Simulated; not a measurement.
# Photoemission of C(111) with F on 75 % of the top atoms and H on the rest, part 2 of 2

Aim: core-level components, unfolded bands and work function of C(111) with F on 75 % of the top atoms and H on the rest.

DFT, PBE, plane-wave PAW, default files, scalar-relativistic.

So far, gap on the k-mesh (eV): step 2 (relaxation) 2.71.

### Step 3. Bands by layer (continued)

The planar mean, electrostatic potential oscillates, so the rows of the table below give means over windows of 1 Å about each position, cut where the curve ends. Its maxima inside the range that stand out by 2 % of the span (Å: eV): 7.3: -0.314, 9.3: -1.29, 11.5: -1.38, 13.4: -0.487, 16.9: 7.20. Its minima: 7.0: -1.50, 8.3: -20.0, 10.4: -20.1, 12.6: -20.3, 14.0: -3.58.

From the valence-band maximum. Planar mean, electrostatic potential against z; means over each step:

z (Å), planar mean, electrostatic potential (eV) and a bar from the least value:
```
        0        5.0 ###########################
        1        3.8 #########################
        2        3.5 #########################
        3        3.5 #########################
        4        3.5 #########################
        5        3.5 #########################
        6        3.1 ########################
        7       -0.3 ###################
        8      -13.1 
        9       -8.7 #######
       10      -12.5 #
       11       -9.8 #####
       12      -11.4 ###
       13      -10.7 ####
       14       -2.0 ################
       15        5.8 ############################
       16        7.2 ##############################
       17        7.2 ##############################
       18        7.2 ##############################
       19        7.2 ##############################
       20        7.0 ##############################
```

Shapes are the site's partial DOS without matrix elements, which overweights lines from ligand s bands. Intensity against emission energy less the core level's binding energy, zero at the valence-band maximum; read off at these points; 7 of 8 lines; values in % of the unpolarised maximum:

| emission energy less the core level's binding energy (eV) | F K | F K, E along x | F K, E along y | F K, E along z | C K | C K, E along x | C K, E along y |
| --- | --- | --- | --- | --- | --- | --- | --- |
| -26.0 | 0.783 | 0.152 | 0.152 | 2.04 | 1.56 | 0.771 | 0.771 |
| -25.0 | 1.41 | 0.200 | 0.200 | 3.83 | 2.75 | 1.17 | 1.17 |
| -24.0 | 1.30 | 0.201 | 0.201 | 3.50 | 2.60 | 1.23 | 1.23 |
| -23.0 | 0.719 | 0.183 | 0.183 | 1.79 | 1.76 | 1.16 | 1.16 |
| -22.0 | 0.475 | 0.187 | 0.187 | 1.05 | 1.71 | 1.44 | 1.44 |
| -21.0 | 0.415 | 0.206 | 0.206 | 0.832 | 2.48 | 2.28 | 2.28 |
| -20.0 | 0.437 | 0.235 | 0.235 | 0.841 | 4.36 | 4.27 | 4.27 |
| -19.0 | 0.525 | 0.275 | 0.275 | 1.02 | 7.07 | 7.10 | 7.10 |
| -18.0 | 0.680 | 0.334 | 0.334 | 1.37 | 10.2 | 10.4 | 10.4 |
| -17.0 | 0.924 | 0.422 | 0.422 | 1.93 | 13.1 | 13.8 | 13.8 |
| -16.0 | 1.33 | 0.559 | 0.559 | 2.87 | 16.6 | 17.6 | 17.6 |
| -15.0 | 1.78 | 0.753 | 0.753 | 3.82 | 18.9 | 20.6 | 20.6 |
| -14.0 | 2.27 | 0.972 | 0.972 | 4.87 | 19.3 | 21.5 | 21.5 |
| -13.0 | 3.08 | 1.30 | 1.30 | 6.63 | 21.1 | 24.3 | 24.3 |
| -12.0 | 4.87 | 2.08 | 2.08 | 10.5 | 29.4 | 32.9 | 32.9 |
| -11.0 | 8.27 | 3.21 | 3.21 | 18.4 | 40.9 | 40.0 | 40.0 |
| -10.0 | 10.9 | 4.64 | 4.64 | 23.3 | 37.8 | 36.6 | 36.6 |
| -9.0 | 18.9 | 8.20 | 8.20 | 40.4 | 40.4 | 42.0 | 42.0 |
| -8.0 | 40.7 | 15.3 | 15.3 | 91.6 | 67.1 | 62.5 | 62.5 |
| -7.9 | 41.7 | 16.1 | 16.1 | 93.0 | 68.6 | 63.9 | 63.9 |
| -7.0 | 46.0 | 27.2 | 27.2 | 83.6 | 76.4 | 72.4 | 72.4 |
| -6.0 | 54.5 | 46.2 | 46.2 | 71.3 | 94.3 | 92.2 | 92.2 |
| -5.0 | 60.6 | 70.8 | 70.8 | 40.2 | 99.9 | 101 | 101 |
| -4.0 | 92.0 | 131 | 131 | 13.4 | 92.9 | 92.8 | 92.8 |
| -3.5 | 99.8 | 144 | 144 | 11.5 | 89.4 | 90.0 | 90.0 |
| -3.0 | 96.7 | 139 | 139 | 11.5 | 85.9 | 84.5 | 84.5 |
| -2.0 | 68.5 | 97.5 | 97.5 | 10.7 | 67.9 | 67.2 | 67.2 |
| -1.0 | 23.4 | 33.4 | 33.4 | 3.31 | 30.5 | 38.7 | 38.7 |
| 0.0 | 5.84 | 8.08 | 8.08 | 1.36 | 9.56 | 12.7 | 12.7 |
| 1.0 | 2.10 | 2.69 | 2.69 | 0.932 | 2.09 | 2.21 | 2.21 |

Window up to 7.8 eV. Shell moments, by row:

| element | shell | occupied states an atom | centre of occupied part (eV) | rms width of occupied part (eV) | centre up to the window's top (eV) | rms width up to the window's top (eV) |
| --- | --- | --- | --- | --- | --- | --- |
| F | 2s | 1.851 | -22.32 | 5.286 | -21.18 | 7.634 |
| F | 2p | 5.39 | -5.055 | 3.157 | -4.497 | 3.956 |
| H | 1s | 0.8341 | -7.21 | 4.071 | -2.542 | 7.077 |
| C | 2s | 0.953 | -13.39 | 4.554 | -10.26 | 8.35 |
| C | 2p | 3.024 | -7.243 | 4.549 | -5.211 | 6.467 |

Shapes are the site's partial DOS without matrix elements, which overweights lines from ligand s bands. Emission peaks, by row:

| line | energy (eV) | height (%) |
| --- | --- | --- |
| F K | -3.435 | 100 |
| F K, E along x | -3.435 | 144.3 |
| F K, E along y | -3.435 | 144.3 |
| F K, E along z | -7.835 | 93.4 |
| C K | -10.69 | 41.94 |
| C K | -5.085 | 100 |
| C K, E along x | -10.94 | 40.01 |
| C K, E along x | -5.035 | 101.3 |
| C K, E along y | -10.94 | 40.01 |
| C K, E along y | -5.035 | 101.3 |
| C K, E along z | -24.64 | 6.339 |
| C K, E along z | -10.54 | 46.76 |
| C K, E along z | -5.635 | 100.1 |
| C K, E along z | -4.485 | 99.66 |
| C K, E along z | -3.185 | 89.53 |

Recipe: projected DOS times atomic cross section and asymmetry factor (unpolarised light, 54.7° from the beam), occupied states only, Fermi edge at 20 K, a Lorentzian width of 0.05 eV growing by 0.08 eV per eV of binding energy, and a resolution of 0.15 eV. Each atom is damped by exp[−depth/(λ cos θ)], θ = 75° from the normal, λ from the universal curve. Curves are cut 10 eV under the photon energy, above any shell that the free atom's threshold puts out of reach, or at the lower edge of the window: 11.2 eV at 21.2 eV, 27 eV at 150 eV, 27 eV at 900 eV, 27 eV at 1486.7 eV and 27 eV at 5414.7 eV. Matrix elements of the solid and inelastic losses aren't modelled, nor non-dipole terms, which matter above 3 keV.

How the area divides among the shells (%):

| shell | 21.2 eV | 150 eV | 900 eV | 1486.7 eV | 5414.7 eV |
| --- | --- | --- | --- | --- | --- |
| F 2s | 0.0 | 21.7 | 49.6 | 54.4 | 61.8 |
| F 2p | 38.2 | 62.3 | 22.3 | 15.1 | 4.9 |
| H 1s | 2.1 | 0.1 | 0.0 | 0.0 | 0.0 |
| C 2s | 1.5 | 8.4 | 24.1 | 27.7 | 32.4 |
| C 2p | 58.1 | 7.5 | 3.9 | 2.8 | 0.9 |

Regions along c: top from 11.8 to 18.1 Å, middle from 9.2 to 11.8 Å, bottom from 3.0 to 9.2 Å.

States with weight above 0.08 nearest the zero at K of the zone, within the window kept, -6.6 to 7.2 eV (levels that the program groups as degenerate share a row):

| E (eV) | weight, total | weight, top | weight, middle | weight, bottom |
| --- | --- | --- | --- | --- |
| -5.43 | 0.35 | 0.06 | 0.16 | 0.13 |
| -5.23 | 0.52 | 0.06 | 0.26 | 0.20 |
| -5.08 | 0.96 | 0.05 | 0.13 | 0.77 |
| -5.00 | 0.12 | 0.01 | 0.06 | 0.04 |
| -4.09 | 0.25 | 0.19 | 0.04 | 0.02 |
| -4.02 | 0.09 | 0.07 | 0.01 | 0.01 |
| -4.00 | 0.16 | 0.10 | 0.06 | 0.01 |
| -3.52 | 0.50 | 0.45 | 0.03 | 0.02 |
| -3.08 | 0.55 | 0.45 | 0.09 | 0.01 |
| -2.90 | 0.09 | 0.07 | 0.01 | 0.00 |

States with weight above 0.08 nearest the zero at Γ of the zone, within the window kept, -6.6 to 7.2 eV (levels that the program groups as degenerate share a row):

| E (eV) | weight, total | weight, top | weight, middle | weight, bottom |
| --- | --- | --- | --- | --- |
| -4.22 | 0.42 | 0.42 | 0.00 | 0.00 |
| -3.48 | 0.39 | 0.38 | 0.01 | 0.00 |
| -3.29 | 0.26 | 0.25 | 0.01 | 0.00 |
| -3.10 | 0.12 | 0.04 | 0.04 | 0.05 |
| -2.49 | 0.55 | 0.41 | 0.12 | 0.02 |
| -1.98 | 1.84 | 0.20 | 1.12 | 0.53 |
| -1.78 | 0.86 | 0.22 | 0.35 | 0.30 |
| -0.92 | 1.90 | 0.74 | 0.18 | 0.97 |
| 0.00 | 1.94 | 0.80 | 0.70 | 0.44 |
| 2.72 | 1.00 | 0.02 | 0.04 | 0.86 |

States with weight above 0.08 nearest the zero at M of the zone, within the window kept, -6.6 to 7.2 eV (levels that the program groups as degenerate share a row):

| E (eV) | weight, total | weight, top | weight, middle | weight, bottom |
| --- | --- | --- | --- | --- |
| -4.88 | 0.16 | 0.12 | 0.01 | 0.03 |
| -4.79 | 0.66 | 0.29 | 0.12 | 0.24 |
| -4.60 | 0.33 | 0.17 | 0.06 | 0.10 |
| -4.22 | 0.53 | 0.25 | 0.09 | 0.19 |
| -3.48 | 0.33 | 0.05 | 0.12 | 0.16 |
| -3.48 | 0.54 | 0.07 | 0.20 | 0.27 |
| -3.29 | 0.58 | 0.20 | 0.23 | 0.15 |
| -3.10 | 0.29 | 0.11 | 0.12 | 0.06 |
| -2.49 | 0.48 | 0.34 | 0.11 | 0.04 |
| -2.02 | 0.33 | 0.29 | 0.04 | 0.01 |

The largest force component on a free atom is 0.011 eV/Å, so the atoms are at rest for these settings too.

### Step 4. Core levels by total-energy differences

XPS shifts tell sites apart. Each chosen atom gets a core hole in a self-consistent pass of its own.

File input.yaml:

```yaml
crystal:
  lattice:
    - [5.044499777, 0.0, 0.0]
    - [2.5222498885, 4.3686649563, 0.0]
    - [0.0, 0.0, 21.0236689229]
  atoms:
    - { symbol: F, position: [-0.0001120926, -0.0001120926, 0.671556449] }
    - { symbol: F, position: [0.5002241852, -0.0001120926, 0.671556449] }
    - { symbol: F_h, position: [-0.0001120926, 0.5002241852, 0.671556449] }
    - { symbol: H, position: [0.5, 0.5, 0.6584234304] }
    - { symbol: C_h, position: [0.0002935142, 0.0002935142, 0.6057251508] }
    - { symbol: C, position: [0.4994129717, 0.0002935142, 0.6057251508] }
    - { symbol: C, position: [0.0002935142, 0.4994129717, 0.6057251508] }
    - { symbol: C_h, position: [0.5, 0.5, 0.6062736574] }
    - { symbol: C_h, position: [0.8320637307, 0.3339681346, 0.5821683294] }
    - { symbol: C, position: [0.3339681346, 0.3339681346, 0.5821683294] }
    - { symbol: C, position: [0.8333333333, 0.8333333333, 0.5820807418] }
    - { symbol: C, position: [0.3339681346, 0.8320637307, 0.5821683294] }
    - { symbol: C, position: [0.8336997098, 0.3331501451, 0.5083096037] }
    - { symbol: C, position: [0.3331501451, 0.3331501451, 0.5083096037] }
    - { symbol: C, position: [0.8333333333, 0.8333333333, 0.5082040698] }
    - { symbol: C, position: [0.3331501451, 0.8336997098, 0.5083096037] }
    - { symbol: C_h, position: [0.1666666667, 0.1666666667, 0.4837199546] }
    - { symbol: C, position: [0.6665964865, 0.1668070271, 0.483788662] }
    - { symbol: C, position: [0.1668070271, 0.6665964865, 0.483788662] }
    - { symbol: C, position: [0.6665964865, 0.6665964865, 0.483788662] }
    - { symbol: C, position: [0.1666666667, 0.1666666667, 0.410244859] }
    - { symbol: C, position: [0.6666666667, 0.1666666667, 0.410244859] }
    - { symbol: C, position: [0.1666666667, 0.6666666667, 0.410244859] }
    - { symbol: C, position: [0.6666666667, 0.6666666667, 0.410244859] }
    - { symbol: C, position: [0.0, 0.0, 0.385755694] }
    - { symbol: C, position: [0.5, 0.0, 0.385755694] }
    - { symbol: C, position: [0.0, 0.5, 0.385755694] }
    - { symbol: C, position: [0.5, 0.5, 0.385755694] }
    - { symbol: H, position: [0.0, 0.0, 0.332958059] }
    - { symbol: H, position: [0.5, 0.0, 0.332958059] }
    - { symbol: H, position: [0.0, 0.5, 0.332958059] }
    - { symbol: H, position: [0.5, 0.5, 0.332958059] }
kpoints:
  mp_grid: { grid: [6, 6, 1] }
scf:
  occupations: { method: fermi_dirac, width: 0.02 }
  n_extra_bands: 23
hamiltonian:
  xc: pbe
  pseudopotentials: { kind: paw }
output:
  forces: true
  write_potential: true
  volumetric_format: []
  core_levels:
    shells: { F_h: "1s", C_h: "1s" }
    counted_from: conduction_bottom
    add_spin: false
efield:
  axis: 3
  dipole_correction: true
```

Started as:

```sh
> dft run input.yaml --threads 4 --pin off --max-ram 11264MiB --backend cpu --events-out ev --progress --plain --runs-dir out
```

Elapsed: 4.5 min, on 4 threads of Arm Neoverse V1, shared host; peak memory 1.4 GiB; 18 min of CPU time.

Numbers from this step:

```yaml
symmetry_operations: 1
gap_on_the_k_mesh: 2.715 eV
```

Levels are total-energy differences with one electron taken from the core. The electron stays in the lowest empty state, so these are excitation energies, not binding energies. The hole's nearest image is 5.0 Å away, and the holes carry no spin, so absolute levels are rough.

| atom | region | shell | level (eV) | shift (eV) | j lines (eV) | doubts |
| --- | --- | --- | --- | --- | --- | --- |
| F3 | adsorbate | 1s | 687.00 | - | - | - |
| C5 | layer 1 | 1s | 288.59 | +1.14 | - | - |
| C8 | layer 1 | 1s | 287.25 | -0.20 | - | - |
| C9 | layer 2 | 1s | 287.53 | +0.08 | - | - |
| C17 | middle | 1s | 287.44 | +0.00 | - | - |

Shifts count from the last listed atom of each element. With the electron kept in the cell, its attraction to the hole differs by site and enters these shifts.

The C 1s lines of the listed atoms alone (other atoms of the cell aren't counted), as Gaussians 0.5 eV wide, no depth weighting. The intensity by C 1s level; read off at these points:

| C 1s level (eV) | intensity (%) |
| --- | --- |
| 286.2 | 2.0e-4 |
| 286.4 | 0.0134 |
| 286.6 | 0.380 |
| 286.8 | 4.63 |
| 287.0 | 25.5 |
| 287.2 | 69.0 |
| 287.4 | 99.7 |
| 287.6 | 75.9 |
| 287.8 | 28.0 |
| 288.0 | 5.51 |
| 288.2 | 7.75 |
| 288.4 | 26.3 |
| 288.6 | 38.5 |
| 288.8 | 23.2 |
| 289.0 | 5.76 |
| 289.2 | 0.591 |
| 289.4 | 0.0249 |
| 289.6 | 4.3e-4 |

### Step 5. What came out

```
ionisation potential                                           : 7.20 eV (upper face; lower face 3.51 eV)
electron affinity (Kohn–Sham)                                  : 4.48 eV (slab's lowest empty level against the upper vacuum)
C core shifts among the listed atoms, from the last listed one : -0.20 to +1.14 eV
```

In words: The valence top of C(111) with F on 75 % of the top atoms and H on the rest lies 7.20 eV (upper face; lower face 3.51 eV) below the vacuum and the lowest empty level 4.48 eV below the vacuum of the upper face. That empty level sits on the lower face (87 % of its weight), so it is a surface level and no edge of the bulk's conduction band; it lies 0.80 eV below the vacuum of that face. Only the strongest levels a point were stored, too few to count surface states. The upper face's value lies 3.68 eV above that of the hydrogen-covered lower face; the difference is the dipole step of the groups. Core shifts: C -0.20 to +1.14 eV. Among the sites run, the most bound C 1s level is that of C5 (layer 1), bonded to 3 C and 1 F; the least bound, 1.34 eV shallower, that of C8 (layer 1), bonded to 3 C and 1 H. That is the order that electronegative neighbours give as a rule, though screening of the hole enters too. These are excitation energies with the electron kept in the cell, so its attraction to the hole, which differs by site, enters the order. At 21.2 eV the valence spectrum has its highest listed peaks within 10.8 eV at 2.2 eV (mixed, C 2p leading), 2.6 eV (F 2p), 3.1 eV (F 2p), 3.6 eV (F 2p) and 4.1 eV (mixed, C 2p leading). At 1486.7 eV the valence spectrum has its highest listed peaks within 26.6 eV at 3.1 eV (F 2p), 3.6 eV (F 2p), 4.0 eV (F 2p), 8.0 eV (mixed, F 2s leading) and 24.6 eV (F 2s). The shell named is the one with most of the intensity, cross sections included, not always the one with most states there. The slab's own atoms span 4.6 Å, so bulk bands appear as a few quantum-well levels, and states of the two faces can mix. The affinity uses the Kohn–Sham gap, which is too small, so the true affinity is lower and the true ionisation potential usually higher.

[Logs are printed without paths, hosts, clocks, repeated set-up lines and the standing remarks that a program may print on its own settings, such as how far it seeks lower states.]

[Hosts, paths, dates, database ids (printed as entryN), source tags and the programs' standing remarks are cut or masked in the printed files.]

[Maps of the electrostatic potential energy from the program leave out the sawtooth potential of an applied field or a dipole correction, so their vacuum need not be flat; work functions include it.]
